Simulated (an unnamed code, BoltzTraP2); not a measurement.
## Strain and the band edges of HfC (invented, zincblende type)

Wanted: volume and shear deformation potentials of HfC (invented, zincblende type), with elastic constants from the same runs. The cell was relaxed beforehand at this level; its volume lies 30.0 % under that of the starting entry.

Program: the unnamed code. Level of theory: DFT PBE, scalar-relativistic, plane waves, PAW. Results are calculated unless marked as measured.

**1. The starting structure**

Symmetry: F-43m, No. 216, cubic system. The conventional cell has a = 5.044 Å, b = 5.044 Å, c = 5.044 Å, α = 90.00°, β = 90.00°, γ = 90.00°. Nearest to Hf lie 4 C at 2.18 Å. Nearest to C lie 4 Hf at 2.18 Å. Farther neighbours are not listed.

**2. Tight relaxation**

The runs that follow take small differences, which need a base closer to rest than an ordinary relaxation gives.

Input file input.yaml:

```yaml
crystal:
  lattice:
    - [0.0, 2.522177984, 2.522177984]
    - [2.522177984, 0.0, 2.522177984]
    - [2.522177984, 2.522177984, 0.0]
  atoms:
    - { symbol: Hf, position: [0.0, 0.0, 0.0] }
    - { symbol: C, position: [0.75, 0.75, 0.75] }
kpoints:
  mp_grid: { grid: [12, 12, 12] }
hamiltonian:
  xc: pbe
scf:
  occupations: { method: fixed }
output:
  forces: true
  stress: true
  eigenvalues: true
  write_density: true
  write_potential: true
  elf: true
  volumetric_format: npy
relax:
  adjacent_minimum: "off"
  f_tol: 0.001
  max_steps: 60
  cell: { stress_tol: 0.01 }
```

Launch:

```console
dft run input.yaml --threads 2 --pin off --max-ram 5120MiB --backend cpu --events-out ev --progress --plain --runs-dir out
```

Numbers of over 12 decimals in the logs are rounded to 6 here.

The log of the run:

```text
Engine: dft, x86_64-unknown-linux-gnu
Pseudopotentials: kind: paw
Pseudopotential: Hf, paw, valence charge 26, recommended cutoff 420 eV (normal), Hf.paw
Pseudopotential: C, paw, valence charge 4, recommended cutoff 420 eV (normal), C.paw
Functional definition: PBE
  parameter kappa = 0.804
  parameter beta = 0.066725
  exchange = pbe_x(kappa = kappa, mu = beta*pi^2/3)
[...]
--- Relaxed structure (2 steps of the walk, 2 accepted, 1 SCFs on fresh bases) ---
  F+E_penalty+E_count = -15972.87082503 eV   max|allowed force component| = 4.533e-16 eV/Å   (the final SCF, on the basis selected at the relaxed cell)
  cell:  # Å, volume = 32.0861 Å³
    - [0, 2.522100, 2.522100]
    - [2.522100, 0, 2.522100]
    - [2.522100, 2.522100, 0]
  atoms:
    - { symbol: Hf, position: [0, 0, 0] }
    - { symbol: C, position: [0.75, 0.75, 0.75] }
[key lines of the parts left out:]
SCF converged after 7 iterations
Free energy (F): -15972.870825 eV
Fermi energy:    14.743831 eV
P = ⅓ Tr σ = 0.0033 GPa (0.033 kbar)
```

The job ended after 8.5 s (2 threads of Intel Xeon Platinum 8488C (Sapphire Rapids), shared host; peak memory 0.42 GiB).

Little changed from the start: no atom moved by 0.005 Å and no cell edge by 0.1 %.

Numbers from this step:

```
free energy                         : -15972.8708 eV
pressure                            : 0.003328 GPa
energy per atom                     : -7986.4354 eV
volume per atom                     : 16.04 Å³
VBM k                               : 0.25, -0.5, -0.25
CBM k                               : 0.25, -0.5, -0.25
gap on the ground-state mesh        : 0.2891 eV
direct gap on the ground-state mesh : 0.2891 eV
```

**3. Effective masses**

The curvature is taken from levels at small steps around each extremum, in 13 directions and at two step lengths.

Input file input.yaml:

```yaml
crystal:
  lattice:
    - [0.0, 2.5220998264, 2.5220998264]
    - [2.5220998264, 0.0, 2.5220998264]
    - [2.5220998264, 2.5220998264, 0.0]
  atoms:
    - { symbol: Hf, position: [0.0, 0.0, 0.0] }
    - { symbol: C, position: [0.75, 0.75, 0.75] }
kpoints:
  mp_grid: { grid: [12, 12, 12] }
hamiltonian:
  xc: pbe
scf:
  occupations: { method: gaussian, width: 0.01 }
  n_extra_bands: 8
output:
  eigenvalues: true
  eigenstates:
    kpoints:
      - [0.250006029, -0.5, -0.249993971]
      - [0.250006029, -0.496788763, -0.246782734]
      - [0.253217266, -0.5, -0.246782734]
      - [0.253217266, -0.496788763, -0.249993971]
      - [0.252276716, -0.497729312, -0.245452596]
      - [0.247735341, -0.497729312, -0.249993971]
      - [0.252276716, -0.495458625, -0.247723284]
      - [0.247735341, -0.5, -0.247723284]
      [... 98 more points cut here ...]
checkpoint:
  read: start.run
  write: ck
  compress: false
  write_wavefunctions: false
  write_every: 100000
```

The log of the run:

```text
Warning: checkpoint.read: basis.xc_grid differs: saved 2, current 1 (points along each axis for each point of the dense box; where the key is left out runs that use forces, runs that use the stress, dielectric runs by a finite field, finite-displacement phonons, runs of phonons.displacement_patterns under a GGA or a meta-GGA, phonons by method: dfpt, dielectric runs by the response, runs on support functions, runs on [...]
[...]
--- Band table (eV; the first three rows and the last of 72) ---
  k-point 0: bands = [... 11 lower, 4.4515, 12.4885, 12.4885, 12.4885, 18.0384, 18.3367, 18.3367, 23.8624, ... 4 higher]
  k-point 1: bands = [... 11 lower, 4.5282, 12.3211, 12.5466, 12.5466, 18.2396, 18.2396, 18.3809, 23.6548, ... 4 higher]
  k-point 2: bands = [... 11 lower, 4.7597, 11.9701, 12.6965, 12.6965, 18.0664, 18.0664, 19.1771, 23.2381, ... 4 higher]
  k-point 71: bands = [... 11 lower, 6.4166, 11.9312, 12.7793, 14.7438, 15.0329, 18.2685, 19.8086, 21.1390, ... 4 higher]
[key lines of the parts left out:]
SCF converged after 6 iterations
Free energy (F): -15972.870827 eV
Fermi energy:    14.888383 eV
```

Elapsed: 3.1 s, on 2 threads; peak memory 0.41 GiB.

This step gave:

| Quantity | Value |
| --- | --- |
| gap | 0.2891 eV |
| least direct gap at the extrema | 0.2891 eV |

Principal masses from central differences at 0.008 and 0.03 1/Å; none where several bands meet, where no mass tensor could be fitted or where the gap at the point is too small for a parabola. Band extrema:

```csv
band,point,k1,k2,k3,valleys in the zone,degeneracy,E - E_VBM (eV),direct gap there (eV),m1 (m_e),m2 (m_e),m3 (m_e),DOS mass of one valley (m_e),conductivity mass (m_e),non-parabolicity (1/eV)
conduction,W,0.25,-0.5,-0.25,6,1,0.2891,0.2891,0.337,0.337,3.32,0.723,0.482,-
valence,W,0.25,-0.5,-0.25,6,1,0,0.2891,0.524,0.525,5.79,1.17,0.753,-
```

The refined gap is 0.289 eV, within a few meV of the value on the ground-state mesh. Spin–orbit coupling is left out, and with these heavy atoms it can move the edges and change the masses.

**4. Strained cell: uniform, +0.5 %**

Uniform scaling of the cell gives the volume potentials and the stiffness against it.

The cell differs from the one that the last finished run ended in (a 3.567 → 3.585 Å, b 3.567 → 3.585 Å, c 3.567 → 3.585 Å).

Input file input.yaml:

```yaml
crystal:
  lattice:
    - [0.0, 2.5347103255, 2.5347103255]
    - [2.5347103255, 0.0, 2.5347103255]
    - [2.5347103255, 2.5347103255, 0.0]
  atoms:
    - { symbol: Hf, position: [0.0, 0.0, 0.0] }
    - { symbol: C, position: [0.75, 0.75, 0.75] }
kpoints:
  mp_grid: { grid: [10, 10, 10] }
hamiltonian:
  xc: pbe
scf:
  occupations: { method: gaussian, width: 0.01 }
  n_extra_bands: 6
output:
  forces: true
  stress: true
  eigenvalues: true
  eigenstates:
    kpoints:
      - [-0.250006029, 0.5, 0.249993971]
      - [0.5, -0.250006029, 0.249993971]
      - [-0.250006029, 0.249993971, 0.5]
      - [-0.250763553, 0.5, 0.249236447]
      - [0.5, -0.250763553, 0.249236447]
      - [-0.250763553, 0.249236447, 0.5]
      - [0.5, 0.249236447, -0.250763553]
      - [0.249236447, -0.250763553, 0.5]
      - [0.249236447, 0.5, -0.250763553]
  write_potential: true
  volumetric_format: npy
```

The log of the run:

```text
[...]
Crystal: 2 atoms, lattice volume = 32.570 Å³
Basis set: ecut = 420 eV, 609 PW (Γ), exchange–correlation on 48×48×48 points (8 copies of the dense FFT grid, shifted against one another)
Bands: 21, of which v1, the nominal top of the filled ones, is band 15 counted from 1 (14 counted from 0)
Symmetry: 24 space group operations
[...]
k-points: 47 of 1000 (time reversal used)
[...]
k-point 0: bands = [... 11 lower, 4.2070, 12.2705, 12.2705, 12.2705, 17.7115, 18.0344, 18.0344, 23.5001, ... 2 higher]
  k-point 1: bands = [... 11 lower, 4.3220, 12.0381, 12.3512, 12.3512, 17.9054, 17.9054, 18.1901, 23.2149, ... 2 higher]
  k-point 2: bands = [... 11 lower, 4.6552, 11.6146, 12.5445, 12.5445, 17.7324, 17.7324, 19.1707, 22.7193, ... 2 higher]
  k-point 46: bands = [... 11 lower, 6.1643, 11.4417, 12.8589, 14.4644, 14.7992, 18.0024, 19.4636, 20.7212, ... 2 higher]
[key lines of the parts left out:]
SCF converged after 7 iterations
Free energy (F): -15972.867473 eV
Fermi energy:    14.631796 eV
P = ⅓ Tr σ = -2.2692 GPa (-22.692 kbar)
```

Wall time 1.6 s (2 threads); peak memory 0.39 GiB; 2.9 s of CPU time.

From the run's Fermi level; bands 1 to 15 are filled. Levels at the listed points:

```csv
k1,k2,k3,band 13 (eV),band 14 (eV),band 15 (eV),band 16 (eV),band 17 (eV),band 18 (eV)
-0.25,0.5,0.25,-2.916,-2.102,-0.1617,0.1511,3.331,4.836
0.5,-0.25,0.25,-2.916,-2.102,-0.1617,0.1511,3.331,4.836
-0.25,0.25,0.5,-2.916,-2.102,-0.1617,0.1511,3.331,4.836
-0.2508,0.5,0.2492,-2.916,-2.102,-0.1617,0.1511,3.331,4.836
0.5,-0.2508,0.2492,-2.916,-2.102,-0.1617,0.1511,3.331,4.836
-0.2508,0.2492,0.5,-2.916,-2.102,-0.1617,0.1511,3.331,4.836
0.5,0.2492,-0.2508,-2.916,-2.102,-0.1617,0.1511,3.331,4.836
0.2492,-0.2508,0.5,-2.916,-2.102,-0.1617,0.1511,3.331,4.836
0.2492,0.5,-0.2508,-2.916,-2.102,-0.1617,0.1511,3.331,4.836
```

The pressure is -2.27 GPa.

The run ends at a pressure of -2.27 GPa.

**5. Strained cell: uniform, -0.5 %**

The opposite sign, so that central differences cancel the even orders.

The cell differs from the one that the last finished run ended in (a 3.585 → 3.549 Å, b 3.585 → 3.549 Å, c 3.585 → 3.549 Å).

Edit input.yaml of step 4 so:

```diff
@@ -2,5 +2,5 @@
   lattice:
-    - [0.0, 2.5347103255, 2.5347103255]
-    - [2.5347103255, 0.0, 2.5347103255]
-    - [2.5347103255, 2.5347103255, 0.0]
+    - [0.0, 2.5094893272, 2.5094893272]
+    - [2.5094893272, 0.0, 2.5094893272]
+    - [2.5094893272, 2.5094893272, 0.0]
   atoms:
```

The log of the run:

```text
[...]
Crystal: 2 atoms, lattice volume = 31.607 Å³
Basis set: ecut = 420 eV, 609 PW (Γ), exchange–correlation on 48×48×48 points (8 copies of the dense FFT grid, shifted against one another)
Bands: 21, of which v1, the nominal top of the filled ones, is band 15 counted from 1 (14 counted from 0)
Symmetry: 24 space group operations
[...]
k-points: 47 of 1000 (time reversal used)
[...]
k-point 0: bands = [... 11 lower, 4.7077, 12.7103, 12.7103, 12.7103, 18.3708, 18.6446, 18.6446, 24.2299, ... 2 higher]
  k-point 1: bands = [... 11 lower, 4.8130, 12.4801, 12.7945, 12.7945, 18.5081, 18.5081, 18.8522, 23.9429, ... 2 higher]
  k-point 2: bands = [... 11 lower, 5.1335, 12.0614, 12.9958, 12.9958, 18.3254, 18.3254, 19.8320, 23.4784, ... 2 higher]
  k-point 46: bands = [... 11 lower, 6.6716, 11.8756, 13.3656, 15.0148, 15.3079, 18.6211, 20.1503, 21.4457, ... 2 higher]
[key lines of the parts left out:]
SCF converged after 7 iterations
Free energy (F): -15972.867396 eV
Fermi energy:    15.161357 eV
P = ⅓ Tr σ = 2.3981 GPa (23.981 kbar)
```

The job ended after 1.5 s (2 threads; peak memory 0.39 GiB; 2.8 s of CPU time).

From the run's Fermi level; bands 1 to 15 are filled. Levels at the listed points:

```csv
k1,k2,k3,band 13 (eV),band 14 (eV),band 15 (eV),band 16 (eV),band 17 (eV),band 18 (eV)
-0.25,0.5,0.25,-3.01,-2.128,-0.1403,0.1281,3.418,4.994
0.5,-0.25,0.25,-3.01,-2.128,-0.1403,0.1281,3.418,4.994
-0.25,0.25,0.5,-3.01,-2.128,-0.1403,0.1281,3.418,4.994
-0.2508,0.5,0.2492,-3.01,-2.128,-0.1403,0.1281,3.418,4.994
0.5,-0.2508,0.2492,-3.01,-2.128,-0.1403,0.1281,3.418,4.994
-0.2508,0.2492,0.5,-3.01,-2.128,-0.1403,0.1281,3.418,4.994
0.5,0.2492,-0.2508,-3.01,-2.128,-0.1403,0.1281,3.418,4.994
0.2492,-0.2508,0.5,-3.01,-2.128,-0.1403,0.1281,3.418,4.994
0.2492,0.5,-0.2508,-3.01,-2.128,-0.1403,0.1281,3.418,4.994
```

The pressure is 2.40 GPa.

The run ends at a pressure of 2.40 GPa.

**6. Strained cell: along z, +0.5 %**

A stretch along z lowers the symmetry: it can split degenerate edges and shift valleys on the z axis against those on x and y.

The cell differs from the one that the last finished run ended in (a 3.549 → 3.576 Å, b 3.549 → 3.576 Å, c 3.549 → 3.567 Å).

Edit input.yaml of step 5 so:

```diff
@@ -2,5 +2,5 @@
   lattice:
-    - [0.0, 2.5094893272, 2.5094893272]
-    - [2.5094893272, 0.0, 2.5094893272]
-    - [2.5094893272, 2.5094893272, 0.0]
+    - [0.0, 2.5220998264, 2.5347103255]
+    - [2.5220998264, 0.0, 2.5347103255]
+    - [2.5220998264, 2.5220998264, 0.0]
   atoms:
```

The log of the run:

```text
[...]
Crystal: 2 atoms, lattice volume = 32.247 Å³
Basis set: ecut = 420 eV, 609 PW (Γ), exchange–correlation on 48×48×48 points (8 copies of the dense FFT grid, shifted against one another)
Bands: 21, of which v1, the nominal top of the filled ones, is band 15 counted from 1 (14 counted from 0)
Symmetry: 8 space group operations
[...]
k-points: 102 of 1000 (time reversal used)
[...]
k-point 0: bands = [... 11 lower, 4.3689, 12.4058, 12.4205, 12.4205, 17.9269, 18.2093, 18.2640, 23.6870, ... 2 higher]
  k-point 1: bands = [... 11 lower, 4.4811, 12.1837, 12.4920, 12.5030, 18.0767, 18.1299, 18.4103, 23.4531, ... 2 higher]
  k-point 2: bands = [... 11 lower, 4.8112, 11.7618, 12.6856, 12.7010, 17.9089, 17.9466, 19.3892, 22.9694, ... 2 higher]
  k-point 101: bands = [... 11 lower, 6.3207, 10.5666, 14.6024, 14.6024, 15.1170, 19.0189, 19.8714, 20.4375, ... 2 higher]
[key lines of the parts left out:]
SCF converged after 7 iterations
Free energy (F): -15972.870506 eV
Fermi energy:    14.806725 eV
P = ⅓ Tr σ = -0.7755 GPa (-7.755 kbar)
```

Run time: 2.9 s. Hardware: 2 threads; peak memory 0.43 GiB.

From the run's Fermi level; bands 1 to 15 are filled. Levels at the listed points:

```csv
k1,k2,k3,band 13 (eV),band 14 (eV),band 15 (eV),band 16 (eV),band 17 (eV),band 18 (eV)
-0.25,0.5,0.25,-2.948,-2.107,-0.1479,0.1401,3.35,4.871
0.5,-0.25,0.25,-2.948,-2.107,-0.1479,0.1401,3.35,4.871
-0.25,0.25,0.5,-2.947,-2.12,-0.1721,0.1512,3.379,4.922
-0.2508,0.5,0.2492,-2.948,-2.106,-0.1479,0.1401,3.35,4.871
0.5,-0.2508,0.2492,-2.948,-2.106,-0.1479,0.1401,3.35,4.871
-0.2508,0.2492,0.5,-2.947,-2.12,-0.1721,0.1512,3.379,4.922
0.5,0.2492,-0.2508,-2.948,-2.107,-0.1479,0.1402,3.35,4.871
0.2492,-0.2508,0.5,-2.947,-2.12,-0.1721,0.1512,3.379,4.922
0.2492,0.5,-0.2508,-2.948,-2.107,-0.1479,0.1402,3.35,4.871
```

At this level the gap is 0.30 eV on the k-mesh of the self-consistent run, which can miss the band edges.

**7. Strained cell: along z, -0.5 %**

The opposite sign, so that central differences cancel the even orders.

The cell differs from the one that the last finished run ended in (a 3.576 → 3.558 Å, b 3.576 → 3.558 Å, γ 59.8 → 60.2°).

Edit input.yaml of step 6 so:

```diff
@@ -2,4 +2,4 @@
   lattice:
-    - [0.0, 2.5220998264, 2.5347103255]
-    - [2.5220998264, 0.0, 2.5347103255]
+    - [0.0, 2.5220998264, 2.5094893272]
+    - [2.5220998264, 0.0, 2.5094893272]
     - [2.5220998264, 2.5220998264, 0.0]
```

The log of the run:

```text
[...]
Crystal: 2 atoms, lattice volume = 31.926 Å³
Basis set: ecut = 420 eV, 609 PW (Γ), exchange–correlation on 48×48×48 points (8 copies of the dense FFT grid, shifted against one another)
Bands: 21, of which v1, the nominal top of the filled ones, is band 15 counted from 1 (14 counted from 0)
Symmetry: 8 space group operations
[...]
k-points: 102 of 1000 (time reversal used)
[...]
k-point 0: bands = [... 11 lower, 4.5357, 12.5573, 12.5573, 12.5719, 18.1469, 18.4102, 18.4696, 23.9568, ... 2 higher]
  k-point 1: bands = [... 11 lower, 4.6447, 12.3310, 12.6397, 12.6509, 18.2790, 18.3292, 18.6312, 23.6959, ... 2 higher]
  k-point 2: bands = [... 11 lower, 4.9705, 11.9106, 12.8359, 12.8514, 18.1067, 18.1441, 19.6095, 23.2224, ... 2 higher]
  k-point 101: bands = [... 11 lower, 6.4845, 10.7183, 14.7586, 14.7586, 15.3362, 19.2608, 20.0966, 20.6710, ... 2 higher]
[key lines of the parts left out:]
SCF converged after 7 iterations
Free energy (F): -15972.870509 eV
Fermi energy:    14.986830 eV
P = ⅓ Tr σ = 0.7793 GPa (7.793 kbar)
```

The job ended after 3 s (2 threads; peak memory 0.43 GiB).

From the run's Fermi level; bands 1 to 15 are filled. Levels at the listed points:

```csv
k1,k2,k3,band 13 (eV),band 14 (eV),band 15 (eV),band 16 (eV),band 17 (eV),band 18 (eV)
-0.25,0.5,0.25,-2.982,-2.128,-0.1601,0.136,3.395,4.954
0.5,-0.25,0.25,-2.982,-2.128,-0.1601,0.136,3.395,4.954
-0.25,0.25,0.5,-2.983,-2.114,-0.1371,0.126,3.365,4.903
-0.2508,0.5,0.2492,-2.982,-2.128,-0.1601,0.1361,3.395,4.954
0.5,-0.2508,0.2492,-2.982,-2.128,-0.1601,0.1361,3.395,4.954
-0.2508,0.2492,0.5,-2.983,-2.114,-0.1371,0.126,3.365,4.903
0.5,0.2492,-0.2508,-2.983,-2.128,-0.1601,0.1359,3.395,4.954
0.2492,-0.2508,0.5,-2.983,-2.114,-0.1371,0.126,3.365,4.903
0.2492,0.5,-0.2508,-2.983,-2.128,-0.1601,0.1359,3.395,4.954
```

The run ends at a pressure of 0.78 GPa.

**8. Strained cell: shear along [111], +0.5 %**

A shear along [111] gives the trigonal potential and C44. The ions follow it, since the sublattices can shift against each other.

The cell differs from the one that the last finished run ended in (a 3.558 → 3.585 Å, b 3.558 → 3.585 Å, c 3.567 → 3.585 Å, α 59.9 → 59.3°, β 59.9 → 59.3°, γ 60.2 → 59.3°).

Edit input.yaml of step 7 so:

```diff
@@ -2,5 +2,5 @@
   lattice:
-    - [0.0, 2.5220998264, 2.5094893272]
-    - [2.5220998264, 0.0, 2.5094893272]
-    - [2.5220998264, 2.5220998264, 0.0]
+    - [0.0252209983, 2.5347103255, 2.5347103255]
+    - [2.5347103255, 0.0252209983, 2.5347103255]
+    - [2.5347103255, 2.5347103255, 0.0252209983]
   atoms:
@@ -32 +32,5 @@
   volumetric_format: npy
+relax:
+  adjacent_minimum: "off"
+  f_tol: 0.002
+  max_steps: 30
```

The log of the run:

```text
[...]
k-point 115: bands = [... 11 lower, 5.8238, 11.6870, 13.1226, 13.1226, 18.6568, 19.0613, 19.0613, 21.4549, ... 2 higher]
--- Relaxed structure (3 steps of the walk, 3 accepted, 0 SCFs on fresh bases) ---
  F+E_penalty+E_count = -15972.86909875 eV   max|allowed force component| = 2.398e-4 eV/Å
  atoms:
    - { symbol: Hf, position: [-0.000819996, -0.000819996, -0.000819996] }
    - { symbol: C, position: [0.750820, 0.750820, 0.750820] }
[key lines of the parts left out:]
SCF converged after 6 iterations
Free energy (F): -15972.869099 eV
Fermi energy:    14.895534 eV
P = ⅓ Tr σ = -0.0111 GPa (-0.111 kbar)
```

It took 8.2 s on 2 threads; peak memory 0.46 GiB; 16 s of CPU time.

[end of part 1 of 2]

[Launcher and loader lines and one remark on files are left out of these logs.]

[Logs are printed without paths, hosts, clocks, repeated set-up lines and the standing remarks that a program may print on its own settings, such as how far it seeks lower states.]

[Hosts, paths, dates, database ids (printed as entryN), source tags and the programs' standing remarks are cut or masked in the printed files.]
